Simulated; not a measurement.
# What K2AlInO4 (built on the sites of a database entry of KAlO2) distorts into

Aim: this structure of K2AlInO4 (built on the sites of a database entry of KAlO2) is to be tested for unstable modes, and one is followed downhill.

Calculated with an electronic-structure code; DFT PBEsol, scalar-relativistic, plane waves, PseudoDojo norm-conserving pseudopotentials.

Report form: the programs' logs are mostly left out.

The structure was built from a prototype and need not be the compound's stable phase.

### 1. The starting structure

Symmetry: F-43m, No. 216, cubic system. The conventional cell has a = 8.609 Å, b = 8.609 Å, c = 8.609 Å, α = 90.00°, β = 90.00°, γ = 90.00°. K has 12 O at 3.55 Å and 4 Al at 3.73 Å and 4 K at 3.73 Å nearest. Nearest to K lie 12 O at 3.59 Å and 4 K at 3.73 Å and 4 In at 3.73 Å. Nearest to Al lie 4 O at 1.73 Å. Nearest to In lie 4 O at 1.99 Å. Nearest to O lie 1 Al at 1.73 Å and 1 In at 1.99 Å and 6 K at 3.55 to 3.59 Å. Farther neighbours and most contacts between anions are not listed.

### 2. Zone-centre response

The cell comes from relaxations at this level that are not shown. The zone centre is the only wavevector solved here; it holds the modes that light can see, as far as symmetry allows. The response to a homogeneous field gives the Born charges and the dielectric tensor.

The input, input.yaml:

```yaml
crystal:
  lattice:
    - [0.0, 4.3043933601, 4.3043933601]
    - [4.3043933601, 0.0, 4.3043933601]
    - [4.3043933601, 4.3043933601, 0.0]
  atoms:
    - { symbol: K, position: [0.0, 0.0, 0.0] }
    - { symbol: K, position: [0.25, 0.25, 0.25] }
    - { symbol: Al, position: [0.75, 0.75, 0.75] }
    - { symbol: In, position: [0.5, 0.5, 0.5] }
    - { symbol: O, position: [0.6336518226, 0.6336518226, 0.6336518226] }
    - { symbol: O, position: [0.0990445321, 0.6336518226, 0.6336518226] }
    - { symbol: O, position: [0.6336518226, 0.6336518226, 0.0990445321] }
    - { symbol: O, position: [0.6336518226, 0.0990445321, 0.6336518226] }
kpoints:
  mp_grid: { grid: [6, 6, 6] }
hamiltonian:
  xc: pbesol
  pseudopotentials: { kind: nc, accuracy: standard }
scf:
  occupations: { method: fixed }
output:
  eigenvalues: true
phonons:
  method: dfpt
  dielectric: true
  rigid_motions: translations
```

Run with:

```
> dft run input.yaml --threads 8 --pin off --max-ram 14336MiB --backend cpu --events-out ev --progress --plain --runs-dir out
```

It took 3.7 min on 8 threads of Arm Neoverse V2, shared host; peak memory 7 GiB.

Numbers from this step:

| Property | Result |
| --- | --- |
| gap on the k-mesh | 1.901 eV |
| volume per atom | 19.94 Å³ |
| sum-rule residual before enforcement | 1.21e-4 eV/Å² |
| miss of the charge sum rule | 0.007744 e |
| estimated error of the dielectric tensor | 0.01038 |
| estimated error of the Born charges | 0.01726 e |
| point group | -43m |
| highest optical mode at the zone centre (no LO-TO term) | 906.3 cm⁻¹ |
| lowest optical zone-centre mode | -197.1 cm⁻¹ |
| mean high-frequency dielectric constant | 2.861 |
| largest Born charge (third of the trace) | 2.580 e |
| top of the zone-centre spectrum with the field | 927.8 cm⁻¹ |

Without the LO-TO term. Patterns of degenerate modes are one choice out of their space. The modes at Γ (shares of kinetic energy by element, %) (negative means imaginary):

| mode | frequency (cm⁻¹) | symmetry | K % | Al % | In % | O % |
| --- | --- | --- | --- | --- | --- | --- |
| 1 | -197.1 | T1 | 0 | 0 | 0 | 100 |
| 2 | -197.1 | T1 | 0 | 0 | 0 | 100 |
| 3 | -197.1 | T1 | 0 | 0 | 0 | 100 |
| 4 | -87.8 | T2 | 66 | 3 | 5 | 27 |
| 5 | -87.8 | T2 | 66 | 3 | 5 | 27 |
| 6 | -87.8 | T2 | 66 | 3 | 5 | 27 |
| 7 | 0.0 | acoustic | 28 | 10 | 40 | 23 |
| 8 | 0.0 | acoustic | 28 | 10 | 40 | 23 |
| 9 | 0.0 | acoustic | 28 | 10 | 40 | 23 |
| 10 | 59.4 | T2 | 100 | 0 | 0 | 0 |
| 11 | 59.4 | T2 | 100 | 0 | 0 | 0 |
| 12 | 59.4 | T2 | 100 | 0 | 0 | 0 |
| 13 | 180.5 | E | 0 | 0 | 0 | 100 |
| 14 | 180.5 | E | 0 | 0 | 0 | 100 |
| 15 | 192.0 | T2 | 7 | 0 | 39 | 54 |
| 16 | 192.0 | T2 | 7 | 0 | 39 | 54 |
| 17 | 192.0 | T2 | 7 | 0 | 39 | 54 |
| 18 | 437.8 | T2 | 0 | 66 | 14 | 19 |
| 19 | 437.8 | T2 | 0 | 66 | 14 | 19 |
| 20 | 437.8 | T2 | 0 | 66 | 14 | 19 |
| 21 | 866.5 | T2 | 0 | 21 | 1 | 77 |
| 22 | 866.5 | T2 | 0 | 21 | 1 | 77 |
| 23 | 866.5 | T2 | 0 | 21 | 1 | 77 |
| 24 | 906.3 | A1 | 0 | 0 | 0 | 100 |

Displacements in mode 3 (-197.1 cm⁻¹), the largest set to 1:
```
K1   0.00  0.00  0.00
K2   0.00  0.00  0.00
Al3  0.00  0.00  0.00
In4  0.00  0.00  0.00
O5  -0.51  0.42  0.09
O6   0.51 -0.49  1.00
O7  -0.58  0.49 -0.09
O8   0.58 -0.42 -1.00
```

Displacements in mode 16 (192.0 cm⁻¹), the largest set to 1:
```
K1   0.00 -0.41  0.03
K2   0.00 -0.38  0.03
Al3  0.00  0.08 -0.01
In4 -0.01  0.78 -0.06
O5   0.53 -1.00  0.63
O6  -0.51 -0.99  0.64
O7   0.61 -0.92 -0.48
O8  -0.59 -0.91 -0.49
```

Before it was imposed, the acoustic sum rule was missed by 1.2e-4 eV/Å² and the charge sum rule by 0.0077 e. Small misses are needed for a sound result but don't prove that mesh and cutoff are converged. The lowest optical mode is imaginary, 197.1i cm⁻¹, so the energy falls along it.

### 3. The mode frozen in, largest atomic shift 0 Å

The mode followed lies at Γ with frequency 87.8i cm⁻¹ and is 3-fold degenerate, one of the unstable modes though not the softest. At small amplitude the distorted cell has space group no. 160 by a symmetry search on the positions. The undistorted cell that holds it gives the zero of energy on the same k mesh.

Edit input.yaml of step 2 so:

```diff
@@ -20,8 +20,6 @@
 scf:
-  occupations: { method: fixed }
+  occupations: { method: gaussian, width: 0.02 }
 output:
+  forces: true
+  stress: true
   eigenvalues: true
-phonons:
-  method: dfpt
-  dielectric: true
-  rigid_motions: translations
```

Elapsed: 4.8 s, on 8 threads; peak memory 1.4 GiB.

This step gave:

```yaml
pressure: -8.00e-4 GPa
energy_from_the_undistorted_cell: 0 meV/atom
```

At this level the gap is 1.90 eV on the k-mesh of the self-consistent run, which can miss the band edges.

### 4. The mode frozen in, largest atomic shift 0.45 Å

The atoms are moved along the unstable eigenvector, the largest shift by 0.45 Å, with the cell fixed.

input.yaml, the sections that differ from step 3:

```yaml
crystal:
  lattice:
    - [0.0, 4.3043933601, 4.3043933601]
    - [4.3043933601, 0.0, 4.3043933601]
    - [4.3043933601, 4.3043933601, 0.0]
  atoms:
    - { symbol: K, position: [-0.0887964037, 0.0295988012, 0.0295988012] }
    - { symbol: K, position: [0.1594619383, 0.2801793539, 0.2801793539] }
    - { symbol: Al, position: [0.7804371614, 0.7398542795, 0.7398542795] }
    - { symbol: In, position: [0.5204537675, 0.4931820775, 0.4931820775] }
    - { symbol: O, position: [0.7033537969, 0.603972877, 0.603972877] }
    - { symbol: O, position: [0.1300767815, 0.6233077395, 0.6233077395] }
    - { symbol: O, position: [0.7033537969, 0.603972877, 0.088700449] }
    - { symbol: O, position: [0.7033537969, 0.088700449, 0.603972877] }
# kpoints, hamiltonian, scf, output: as in step 3
```

The job ended after 11 s (8 threads; peak memory 1.5 GiB).

Numbers from this step:

* pressure: 0.01620 GPa
* gap on the k-mesh: 1.908 eV
* energy from the undistorted cell: -26.15 meV/atom

The energy, extrapolated to zero smearing, is -26.15 meV/atom against the undistorted cell.

The run ends at a pressure of 0.02 GPa, with forces up to 0.36 eV/Å.

### 5. Energy along the mode, all amplitudes (two of the runs are shown above)

An imaginary frequency means negative curvature, so the energy should fall and then rise again as anharmonic terms take over.

Numbers from this step:

```yaml
depth_at_the_lowest_point_sampled: 26.15 meV/atom
largest_atomic_shift_at_that_point: 0.45 Å
```

Energy from the parent against largest shift of an atom, one sign:

| largest shift of an atom, one sign (Å) | energy from the parent (meV/atom) |
| --- | --- |
| 0.000 | 0 |
| 0.040 | -0.329 |
| 0.080 | -1.3 |
| 0.140 | -3.87 |
| 0.220 | -9.00 |
| 0.320 | -17 |
| 0.450 | -26.1 |
| 0.600 | -24.4 |

Displacement at unit largest shift by atom:

| atom | x (Å) | y (Å) | z (Å) | size |
| --- | --- | --- | --- | --- |
| K1 | 0.566 | -0.566 | -0.566 | 0.980 |
| K2 | 0.577 | -0.577 | -0.577 | 0.999 |
| Al3 | -0.194 | 0.194 | 0.194 | 0.336 |
| In4 | -0.130 | 0.130 | 0.130 | 0.225 |
| O5 | -0.568 | 0.383 | 0.383 | 0.785 |
| O6 | -0.198 | 0.198 | 0.198 | 0.343 |
| O7 | -0.383 | 0.568 | 0.383 | 0.785 |
| O8 | -0.383 | 0.383 | 0.568 | 0.785 |

The lowest of the steps tried is at 0.45 Å, 26.1 meV/atom below the parent; the bottom of the well need not coincide with a step.

### 6. Relaxation from the frozen mode

Starting from the lowest point found, all atoms and the cell are let go, so that strain and other modes of the same symmetry can join in.

Edit input.yaml of step 4 so:

```diff
@@ -20,3 +20,3 @@
 scf:
-  occupations: { method: gaussian, width: 0.02 }
+  occupations: { method: fixed }
 output:
@@ -25 +25,6 @@
   eigenvalues: true
+relax:
+  adjacent_minimum: "off"
+  f_tol: 0.002
+  max_steps: 120
+  cell: { stress_tol: 0.03 }
```

Run time: 2.3 min. Hardware: 8 threads; peak memory 1.7 GiB.

The steps of the relaxation:

| step | energy less that of the first step (eV) | largest force component (eV/Å) | pressure (GPa) | volume (Å³) |
| --- | --- | --- | --- | --- |
| 1 | 0.0000 | 0.2103 | 0.02 | 159.50 |
| 2 | -0.2699 | 0.2300 | -0.20 | 159.93 |
| 3 | -0.3491 | 0.1940 | 0.35 | 159.32 |
| 4 | -0.3551 | 0.1853 | 0.00 | 158.75 |
| 5 | -0.3708 | 0.0693 | 0.00 | 159.50 |
| 6 | -0.3712 | 0.0265 | 0.02 | 159.43 |
| 7 | -0.3712 | 0.0048 | -0.01 | 159.48 |
| 8 | -0.3712 | 0.0131 | -0.01 | 159.47 |
| 9 | -0.3712 | 0.0007 | 0.00 | 159.46 |
| 10* | -0.3745 | 0.0007 | 0.04 | 159.46 |
| 11 | -0.3746 | 0.0043 | 0.00 | 159.52 |
| 12 | -0.3746 | 0.0014 | 0.00 | 159.53 |
| 13* | -0.3746 | 0.0014 | 0.00 | 159.53 |

Relaxation steps marked * repeat the geometry before them on a plane-wave basis chosen anew for their cell, so energy and pressure can jump there. Relaxation step 8 was tried and not accepted.

Forces are held to the 6 operations that the run works with; a distortion that breaks them can't arise in this run.

| conventional cell, symmetrised | before | after | change |
| --- | --- | --- | --- |
| a (Å) | 6.087 | 5.865 | -3.7 % |
| b (Å) | 6.087 | 5.865 | -3.7 % |
| c (Å) | 14.911 | 16.066 | +7.7 % |
| volume (Å³/atom) | 19.94 | 19.94 | +0.0 % |

The atoms that moved most (Å, as changes of fractional coordinates times the final cell):

| atom | dx | dy | dz | length |
| --- | --- | --- | --- | --- |
| K1 | 0.310 | -0.310 | -0.310 | 0.536 |
| K2 | 0.150 | -0.150 | -0.150 | 0.260 |
| Al3 | -0.129 | 0.129 | 0.129 | 0.224 |
| O8 | -0.069 | 0.069 | 0.103 | 0.142 |
| O5 | -0.103 | 0.069 | 0.069 | 0.142 |
| O7 | -0.069 | 0.103 | 0.069 | 0.142 |
| O6 | -0.074 | 0.074 | 0.074 | 0.129 |
| In4 | -0.015 | 0.015 | 0.015 | 0.027 |

Numbers from this step:

```yaml
pressure: -0.001226 GPa
gap_on_the_k_mesh: 1.927 eV
```

The distorted start has space group R3m; the relaxation ends in R3m.

### 7. The new phase in its own primitive cell

The relaxed structure is symmetrised, reduced to its primitive cell and relaxed tightly, as its phonons need.

The input, input.yaml:

```yaml
crystal:
  lattice:
    - [2.9325015557, 1.6930805626, 5.3552561504]
    - [-2.9325015557, 1.6930805626, 5.3552561504]
    - [0.0, -3.3861611252, 5.3552561504]
  atoms:
    - { symbol: K, position: [0.0629850812, 0.0629850812, 0.0629850812] }
    - { symbol: K, position: [0.2963823254, 0.2963823254, 0.2963823254] }
    - { symbol: Al, position: [0.725930015, 0.725930015, 0.725930015] }
    - { symbol: In, position: [0.4915165231, 0.4915165231, 0.4915165231] }
    - { symbol: O, position: [0.5926204516, 0.5926204516, 0.0854335987] }
    - { symbol: O, position: [0.6152800083, 0.6152800083, 0.6152800083] }
    - { symbol: O, position: [0.0854335987, 0.5926204516, 0.5926204516] }
    - { symbol: O, position: [0.5926204516, 0.0854335987, 0.5926204516] }
kpoints:
  mp_grid: { grid: [6, 6, 6] }
hamiltonian:
  xc: pbesol
  pseudopotentials: { kind: nc, accuracy: standard }
scf:
  occupations: { method: fixed }
output:
  forces: true
  stress: true
  eigenvalues: true
relax:
  adjacent_minimum: "off"
  f_tol: 0.001
  max_steps: 60
  cell: { stress_tol: 0.01 }
```

It took 37 s on 8 threads; peak memory 1.6 GiB; 4.7 min of CPU time.

Little changed from the start: no atom moved by 0.005 Å and no cell edge by 0.1 %.

Numbers from this step:

```yaml
pressure: -0.001750 GPa
gap_on_the_k_mesh: 1.926 eV
direct_gap_on_mesh: 1.929 eV
```

The largest force component left is 0.87 meV/Å and the pressure is -0.002 GPa, within the tolerances set. The cell now holds 19.94 Å³/atom.

### 8. Outcome

* unstable mode of the parent: q = (0, 0, 0), 88i cm⁻¹
* depth at the lowest point sampled: 26.1 meV/atom
* largest atomic shift at that point: 0.45 Å
* space group reached (within 0.01 Å): R3m
* energy gained over the parent (first relaxation, on the mesh of the frozen mode): 73.0 meV/atom
* volume per atom, phase reached: 19.9 Å³
* gap on the k-mesh, phase reached: 1.93 eV

In words: Along this mode the structure falls into R3m, 73.0 meV/atom below the parent. At the parent's cell the well is 26.15 meV/atom deep on the steps tried, with its lowest point at a shift of 0.45 Å. Relaxing atoms and cell changes the gain by +46.82 meV/atom against the lowest step (energies at zero smearing). Most of the total comes from this relaxation. The modes of the phase reached were not computed on this path. Of the 5 patterns followed to their end from this parent, this one ends 143 meV/atom above the lowest, I-4. Each path keeps the symmetry of its pattern, so a lower phase may lie along a pattern not tried. The starting cell was built on a prototype and not taken from a measurement, so the phase need not exist.

[Logs are printed without paths, hosts, clocks, repeated set-up lines and the standing remarks that a program may print on its own settings, such as how far it seeks lower states.]

[Hosts, paths, dates, database ids (printed as entryN), source tags and the programs' standing remarks are cut or masked in the printed files.]
